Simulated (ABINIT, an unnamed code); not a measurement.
**Lattice dynamics of SiPb2 (Fm-3m) in two programs**

How does SiPb2 (Fm-3m) vibrate, and is this structure a minimum?

Main program and level: ABINIT 10.8.3; DFT LDA, scalar-relativistic, plane waves, HGH norm-conserving pseudopotentials.

The structure was built from a prototype and need not be the compound's stable phase.

## (1) Set-up

It takes space group Fm-3m (No. 225, cubic). Conventional cell: a = 6.961 Å, b = 6.961 Å, c = 6.961 Å, α = 90.00°, β = 90.00°, γ = 90.00°. Nearest to Si lie 8 Pb at 3.01 Å. Pb has 4 Si at 3.01 Å nearest. Farther neighbours are not listed.

## (2) A probe with smearing

A first run with smearing and empty bands tells whether the crystal has a gap, which decides between fixed occupations and smearing later on.

Input file probe.abi:

```
# ground state
tolvrs 1.0d-08
prtden 1
prtwf 1

# basis, mesh and filling
ecut 20.0
ixc 7
ngkpt 4 4 4
nshiftk 1
shiftk 0.0 0.0 0.0
istwfk *1
occopt 7
tsmear 0.005
nband 12
nstep 100
diemac 9.0
prtebands 0
prtgsr 0
useylm 1

# cell and atoms
acell 3*1.0 Angstrom
rprim 
    0.0 3.48073 3.48073
    3.48073 0.0 3.48073
    3.48073 3.48073 0.0
ntypat 2
znucl 14 82
natom 3
typat 1 2 2
xred 
    0.0 0.0 0.0
    0.25 0.25 0.25
    0.75 0.75 0.75
pp_dirpath "./pseudo"
pseudos "Si.hgh, Pb.hgh"
```

Launch:

```console
> OMP_NUM_THREADS=1 mpirun -n 4 abinit probe.abi > probe.log
```

Numbers of over 12 decimals in the logs are rounded to 6 here.

probe.abo, the main output file:

```text
[banners, grids, parts of the stress and lines that vanish by symmetry left out]
- input  file    -> probe.abi
- output file    -> probe.abo
- root for input  files -> probei
[...]
Symmetries : space group Fm -3 m (#225); Bravais cF (face-center cubic)
[...]
mpw =        2468          nfft =       64000          nkpt =           8
[...]
== DATASET  1 ==================================================================
[...]
cutoff_energies: {ecut:  20.0, pawecutdg:  -1.0, }
[...]
Exchange-correlation functional for the present dataset will be:
  LDA: Perdew-Wang 92 LSD fit to Ceperley-Alder data - ixc=7
[...]
ETOT  1  -11.213665415890    -1.121E+01 4.958E-03 5.506E+01
 ETOT  2  -11.227996666384    -1.433E-02 7.622E-04 5.971E+00
 ETOT  3  -11.229268516363    -1.272E-03 3.824E-05 6.827E-01
 ETOT  4  -11.229382369222    -1.139E-04 2.686E-06 1.659E-02
 ETOT  5  -11.229383734843    -1.366E-06 4.866E-07 1.849E-04
 ETOT  6  -11.229383762102    -2.726E-08 1.029E-07 1.375E-06
 ETOT  7  -11.229383762402    -3.006E-10 1.196E-08 5.044E-08
 ETOT  8  -11.229383762413    -1.031E-11 4.035E-09 5.684E-11
 At SCF step    8       vres2   =  5.68E-11 < tolvrs=  1.00E-08 =>converged.
[...]
sigma(1 1)=  5.34087461E-05  sigma(3 2)=  0.00000000E+00
  sigma(2 2)=  5.34087461E-05  sigma(3 1)=  0.00000000E+00
  sigma(3 3)=  5.34087461E-05  sigma(2 1)=  0.00000000E+00
[...]
convergence: {deltae: -1.031E-11, res2:  5.684E-11, residm:  4.035E-09, diffor: null, }
etotal    :  -1.12293838E+01
[...]
sigma(1 1)=  5.34087461E-05  sigma(3 2)=  0.00000000E+00
  sigma(2 2)=  5.34087461E-05  sigma(3 1)=  0.00000000E+00
  sigma(3 3)=  5.34087461E-05  sigma(2 1)=  0.00000000E+00
[...]
- sigma(1 1)=  1.57133956E+00  sigma(3 2)=  0.00000000E+00
- sigma(2 2)=  1.57133956E+00  sigma(3 1)=  0.00000000E+00
- sigma(3 3)=  1.57133956E+00  sigma(2 1)=  0.00000000E+00
[...]
fcart     -0.0000000000E+00 -0.0000000000E+00 -0.0000000000E+00
           strten      5.3408746064E-05  5.3408746064E-05  5.3408746064E-05
================================================================================

[key lines of the parts left out:]
pressure_GPa:  -1.5713E+00
```

It took 2.5 s on 4 MPI ranks of Arm Neoverse V1, shared host.

This step gave:

```
volume per atom   : 28.11 Å³
pressure          : -1.571 GPa
gap on the k-mesh : 0 eV
```

No gap opens on this mesh, so smearing is kept; the printed pressure holds the stress of the finite basis too.

## (3) Rough relaxation

The typed start is rough, so a first relaxation with smearing and loose thresholds takes it towards rest cheaply.

Input file prerelax.abi:

```
# relaxation
ionmov 2
optcell 2
dilatmx 1.15
chkdilatmx 0
ntime 40
tolmxf 3.0d-04
tolvrs 1.0d-10
prtwf 0
prtden 0
chksymtnons 0

# basis, mesh and filling
ecut 21.0
ecutsm 3.0
ixc 7
ngkpt 4 4 4
nshiftk 1
shiftk 0.0 0.0 0.0
istwfk *1
occopt 7
tsmear 0.005
nband 12
nstep 100
diemac 1000000.0
prtebands 0
prtgsr 0
useylm 1

# cell and atoms
acell 3*1.0 Angstrom
rprim 
    0.0 3.48073 3.48073
    3.48073 0.0 3.48073
    3.48073 3.48073 0.0
ntypat 2
znucl 14 82
natom 3
typat 1 2 2
xred 
    0.0 0.0 0.0
    0.25 0.25 0.25
    0.75 0.75 0.75
pp_dirpath "./pseudo"
pseudos "Si.hgh, Pb.hgh"
```

Launch:

```console
> OMP_NUM_THREADS=1 mpirun -n 4 abinit prerelax.abi > prerelax.log
```

prerelax.abo, the main output file:

```text
[banners, grids, parts of the stress and lines that vanish by symmetry left out]
- input  file    -> prerelax.abi
- output file    -> prerelax.abo
- root for input  files -> prerelaxi
[...]
Symmetries : space group Fm -3 m (#225); Bravais cF (face-center cubic)
[...]
mpw =        3996          nfft =      110592          nkpt =           8
[...]
== DATASET  1 ==================================================================
[...]
cutoff_energies: {ecut:  21.0, pawecutdg:  -1.0, }
[...]
Exchange-correlation functional for the present dataset will be:
  LDA: Perdew-Wang 92 LSD fit to Ceperley-Alder data - ixc=7
[...]
ETOT  1  -11.212360335761    -1.121E+01 9.246E-03 9.793E+01
 ETOT  2  -11.228670392857    -1.631E-02 9.448E-05 5.597E+00
 ETOT  3  -11.229294133332    -6.237E-04 1.921E-05 9.883E-01
 ETOT  4  -11.229372077412    -7.794E-05 1.990E-06 6.190E-02
[...]
ETOT  6  -11.230030285759     5.151E-14 2.303E-14 7.151E-12
 At SCF step    6       vres2   =  7.15E-12 < tolvrs=  1.00E-10 =>converged.
[...]
sigma(1 1)=  2.74419935E-07  sigma(3 2)=  0.00000000E+00
  sigma(2 2)=  2.74419935E-07  sigma(3 1)=  0.00000000E+00
  sigma(3 3)=  2.74419935E-07  sigma(2 1)=  0.00000000E+00
[...]
convergence: {deltae:  5.151E-14, res2:  7.151E-12, residm:  2.303E-14, diffor: null, }
etotal    :  -1.12300303E+01
[...]
At Broyd/MD step   4, gradients are converged :
[...]
sigma(1 1)=  2.74419935E-07  sigma(3 2)=  0.00000000E+00
  sigma(2 2)=  2.74419935E-07  sigma(3 1)=  0.00000000E+00
  sigma(3 3)=  2.74419935E-07  sigma(2 1)=  0.00000000E+00
[...]
- sigma(1 1)=  8.07371322E-03  sigma(3 2)=  0.00000000E+00
- sigma(2 2)=  8.07371322E-03  sigma(3 1)=  0.00000000E+00
- sigma(3 3)=  8.07371322E-03  sigma(2 1)=  0.00000000E+00
[...]
fcart     -0.0000000000E+00 -0.0000000000E+00 -0.0000000000E+00
           strten      2.7441993472E-07  2.7441993472E-07  2.7441993472E-07
================================================================================

[key lines of the parts left out:]
pressure_GPa:  -8.0737E-03
Total energy (etotal) [Ha]= -1.12300302857589E+01
```

The job ended after 10 s (4 MPI ranks; 40 s of CPU time).

Relaxation path:

```tsv
step	energy less that of the first step (eV)	largest force (eV/Å)	volume (Å³)
1	0.0000	0.0000	84.34
2	-0.0037	0.0000	83.94
3	-0.0178	0.0000	80.61
4	-0.0178	0.0000	80.84
```

```tsv
conventional cell, symmetrised	before	after	change
a (Å)	6.961	6.864	-1.4 %
b (Å)	6.961	6.864	-1.4 %
c (Å)	6.961	6.864	-1.4 %
volume (Å³/atom)	28.11	26.95	-4.2 %
```

Final coordinates:

```
Si Pb
1.0
     0.00000    3.43189    3.43189
     3.43189    0.00000    3.43189
     3.43189    3.43189    0.00000
Si Pb
1 2
Direct
  0.00000 0.00000 0.00000
  0.25000 0.25000 0.25000
  0.75000 0.75000 0.75000
```

Read from the output:

```
volume per atom : 26.95 Å³
pressure        : -0.008074 GPa
```

The volume changes by -4.2 % in this run and stands -4.2 % from the first cell.

## (4) Relaxing the cell and atoms

The harmonic expansion needs vanishing forces, and a free crystal bears no stress, so cell and atoms are brought to rest. Stress is more sensitive to the basis than forces are: the last 3 Ha under the cutoff are smoothed with ecutsm, and the cutoff is raised above that of the later runs.

Input file relax.abi:

```
# relaxation
ionmov 2
optcell 2
dilatmx 1.08
ntime 40
tolmxf 1.0d-05
tolvrs 1.0d-14
prtwf 0
prtden 0
chksymtnons 0

# basis, mesh and filling
ecut 26.0
ecutsm 3.0
ixc 7
ngkpt 6 6 6
nshiftk 1
shiftk 0.0 0.0 0.0
istwfk *1
occopt 3
tsmear 0.01
nband 12
nstep 100
diemac 1000000.0
prtebands 0
prtgsr 0
useylm 1

# cell and atoms
acell 3*1.0 Angstrom
rprim 
    0.0 3.431890832 3.431890832
    3.431890832 0.0 3.431890832
    3.431890832 3.431890832 0.0
ntypat 2
znucl 14 82
natom 3
typat 1 2 2
xred 
    0.0 0.0 0.0
    0.25 0.25 0.25
    0.75 0.75 0.75
pp_dirpath "./pseudo"
pseudos "Si.hgh, Pb.hgh"
```

Launch:

```console
> OMP_NUM_THREADS=1 mpirun -n 4 abinit relax.abi > relax.log
```

relax.abo, the main output file:

```text
[banners, grids, parts of the stress and lines that vanish by symmetry left out]
- input  file    -> relax.abi
- output file    -> relax.abo
- root for input  files -> relaxi
[...]
Symmetries : space group Fm -3 m (#225); Bravais cF (face-center cubic)
[...]
mpw =        4376          nfft =      110592          nkpt =          16
[...]
== DATASET  1 ==================================================================
[...]
cutoff_energies: {ecut:  26.0, pawecutdg:  -1.0, }
[...]
Exchange-correlation functional for the present dataset will be:
  LDA: Perdew-Wang 92 LSD fit to Ceperley-Alder data - ixc=7
[...]
ETOT  1  -11.227447351832    -1.123E+01 9.734E-03 9.840E+01
 ETOT  2  -11.244644619662    -1.720E-02 1.062E-03 3.213E+00
 ETOT  3  -11.244919033656    -2.744E-04 1.449E-04 6.257E-01
 ETOT  4  -11.244958910706    -3.988E-05 6.471E-05 4.615E-02
 ETOT  5  -11.244961176896    -2.266E-06 1.549E-05 1.485E-04
[...]
At SCF step   10       vres2   =  5.08E-15 < tolvrs=  1.00E-14 =>converged.
[...]
sigma(1 1)= -2.84518336E-06  sigma(3 2)=  0.00000000E+00
  sigma(2 2)= -2.84518336E-06  sigma(3 1)=  0.00000000E+00
  sigma(3 3)= -2.84518336E-06  sigma(2 1)=  0.00000000E+00
[...]
convergence: {deltae:  8.704E-14, res2:  5.075E-15, residm:  1.558E-06, diffor: null, }
etotal    :  -1.12449612E+01
[...]
ETOT  1  -11.244961516212    -1.124E+01 1.827E-06 3.399E-04
[...]
At SCF step    7       vres2   =  6.79E-16 < tolvrs=  1.00E-14 =>converged.
[...]
sigma(1 1)= -2.40306076E-06  sigma(3 2)=  0.00000000E+00
  sigma(2 2)= -2.40306076E-06  sigma(3 1)=  0.00000000E+00
  sigma(3 3)= -2.40306076E-06  sigma(2 1)=  0.00000000E+00
[...]
convergence: {deltae: -1.741E-13, res2:  6.791E-16, residm:  1.470E-07, diffor: null, }
etotal    :  -1.12449616E+01
[...]
ETOT  1  -11.244961449182    -1.124E+01 3.617E-06 1.009E-02
[...]
ETOT  7  -11.244962465742     1.776E-14 9.793E-08 1.998E-14
 ETOT  8  -11.244962465743    -8.882E-14 7.139E-08 2.787E-16
 At SCF step    8       vres2   =  2.79E-16 < tolvrs=  1.00E-14 =>converged.
[...]
sigma(1 1)= -5.25036482E-09  sigma(3 2)=  0.00000000E+00
  sigma(2 2)= -5.25036482E-09  sigma(3 1)=  0.00000000E+00
  sigma(3 3)= -5.25036482E-09  sigma(2 1)=  0.00000000E+00
[...]
convergence: {deltae: -8.882E-14, res2:  2.787E-16, residm:  7.139E-08, diffor: null, }
etotal    :  -1.12449625E+01
[...]
At Broyd/MD step   3, gradients are converged :
[...]
sigma(1 1)= -5.25036482E-09  sigma(3 2)=  0.00000000E+00
  sigma(2 2)= -5.25036482E-09  sigma(3 1)=  0.00000000E+00
  sigma(3 3)= -5.25036482E-09  sigma(2 1)=  0.00000000E+00
[...]
- sigma(1 1)= -1.54471066E-04  sigma(3 2)=  0.00000000E+00
- sigma(2 2)= -1.54471066E-04  sigma(3 1)=  0.00000000E+00
- sigma(3 3)= -1.54471066E-04  sigma(2 1)=  0.00000000E+00
[...]
fcart     -0.0000000000E+00 -0.0000000000E+00 -0.0000000000E+00
           strten     -5.2503648227E-09 -5.2503648229E-09 -5.2503648229E-09
================================================================================

[key lines of the parts left out:]
pressure_GPa:   1.5447E-04
Total energy (etotal) [Ha]= -1.12449624657426E+01
```

It took 17 s on 4 MPI ranks.

Little changed from the start: no atom moved by 0.005 Å and no cell edge by 0.1 %.

This step gave:

| Item | Value |
| --- | --- |
| volume per atom | 26.99 Å³ |
| pressure | 1.54e-4 GPa |

The volume changes by +0.2 % in this run and stands -4.0 % from the first cell.

## (5) Ground state

The response is built on these wavefunctions, so the potential is converged far more tightly than an energy would need. Smearing stays on, as the first look found no gap above 0.3 eV.

Input file gs.abi:

```
# ground state
tolvrs 1.0d-16
prtden 1
prtwf 1

# basis, mesh and filling
ecut 20.0
ixc 7
ngkpt 6 6 6
nshiftk 1
shiftk 0.0 0.0 0.0
istwfk *1
occopt 3
tsmear 0.01
nband 12
nstep 100
diemac 1000000.0
prtebands 0
prtgsr 0
useylm 1

# cell and atoms
acell 3*1.0 Angstrom
rprim 
    0.0 3.433778554 3.433778554
    3.433778554 0.0 3.433778554
    3.433778554 3.433778554 0.0
ntypat 2
znucl 14 82
natom 3
typat 1 2 2
xred 
    0.0 0.0 0.0
    0.25 0.25 0.25
    0.75 0.75 0.75
pp_dirpath "./pseudo"
pseudos "Si.hgh, Pb.hgh"
```

Launch:

```console
> OMP_NUM_THREADS=1 mpirun -n 4 abinit gs.abi > gs.log
```

gs.abo, the main output file:

```text
[banners, grids, parts of the stress and lines that vanish by symmetry left out]
- input  file    -> gs.abi
- output file    -> gs.abo
- root for input  files -> gsi
[...]
Symmetries : space group Fm -3 m (#225); Bravais cF (face-center cubic)
[...]
mpw =        2357          nfft =       64000          nkpt =          16
[...]
== DATASET  1 ==================================================================
[...]
cutoff_energies: {ecut:  20.0, pawecutdg:  -1.0, }
[...]
Exchange-correlation functional for the present dataset will be:
  LDA: Perdew-Wang 92 LSD fit to Ceperley-Alder data - ixc=7
[...]
ETOT  1  -11.227882834504    -1.123E+01 1.203E-02 5.878E+01
 ETOT  2  -11.244514377225    -1.663E-02 8.099E-04 2.132E+00
 ETOT  3  -11.244860461014    -3.461E-04 7.347E-05 3.656E-01
 ETOT  4  -11.244901034700    -4.057E-05 6.357E-05 2.710E-02
 ETOT  5  -11.244903330548    -2.296E-06 2.940E-05 7.491E-05
[...]
ETOT 10  -11.244903336047    -2.665E-14 2.016E-06 1.863E-15
 ETOT 11  -11.244903336047     2.132E-14 3.451E-06 1.775E-17
 At SCF step   11       vres2   =  1.77E-17 < tolvrs=  1.00E-16 =>converged.
[...]
sigma(1 1)=  2.69983956E-07  sigma(3 2)=  0.00000000E+00
  sigma(2 2)=  2.69983956E-07  sigma(3 1)=  0.00000000E+00
  sigma(3 3)=  2.69983956E-07  sigma(2 1)=  0.00000000E+00
[...]
convergence: {deltae:  2.132E-14, res2:  1.775E-17, residm:  3.451E-06, diffor: null, }
etotal    :  -1.12449033E+01
[...]
sigma(1 1)=  2.69983956E-07  sigma(3 2)=  0.00000000E+00
  sigma(2 2)=  2.69983956E-07  sigma(3 1)=  0.00000000E+00
  sigma(3 3)=  2.69983956E-07  sigma(2 1)=  0.00000000E+00
[...]
- sigma(1 1)=  7.94320222E-03  sigma(3 2)=  0.00000000E+00
- sigma(2 2)=  7.94320222E-03  sigma(3 1)=  0.00000000E+00
- sigma(3 3)=  7.94320222E-03  sigma(2 1)=  0.00000000E+00
[...]
fcart     -0.0000000000E+00 -0.0000000000E+00 -0.0000000000E+00
           strten      2.6998395592E-07  2.6998395592E-07  2.6998395592E-07
================================================================================

[key lines of the parts left out:]
pressure_GPa:  -7.9432E-03
```

Run time: 5.2 s. Hardware: 4 MPI ranks; 21 s of CPU time.

Numbers from this step:

```yaml
pressure: -0.007943 GPa
```

The cell stands at -0.0079 GPa, close enough for phonons.

[end of part 1 of 4]

[Host names and launcher messages were left out of these logs when they were recorded.]

[Logs are printed without paths, hosts, clocks, repeated set-up lines and the standing remarks that a program may print on its own settings, such as how far it seeks lower states.]

[Hosts, paths, dates, database ids (printed as entryN), source tags and the programs' standing remarks are cut or masked in the printed files.]
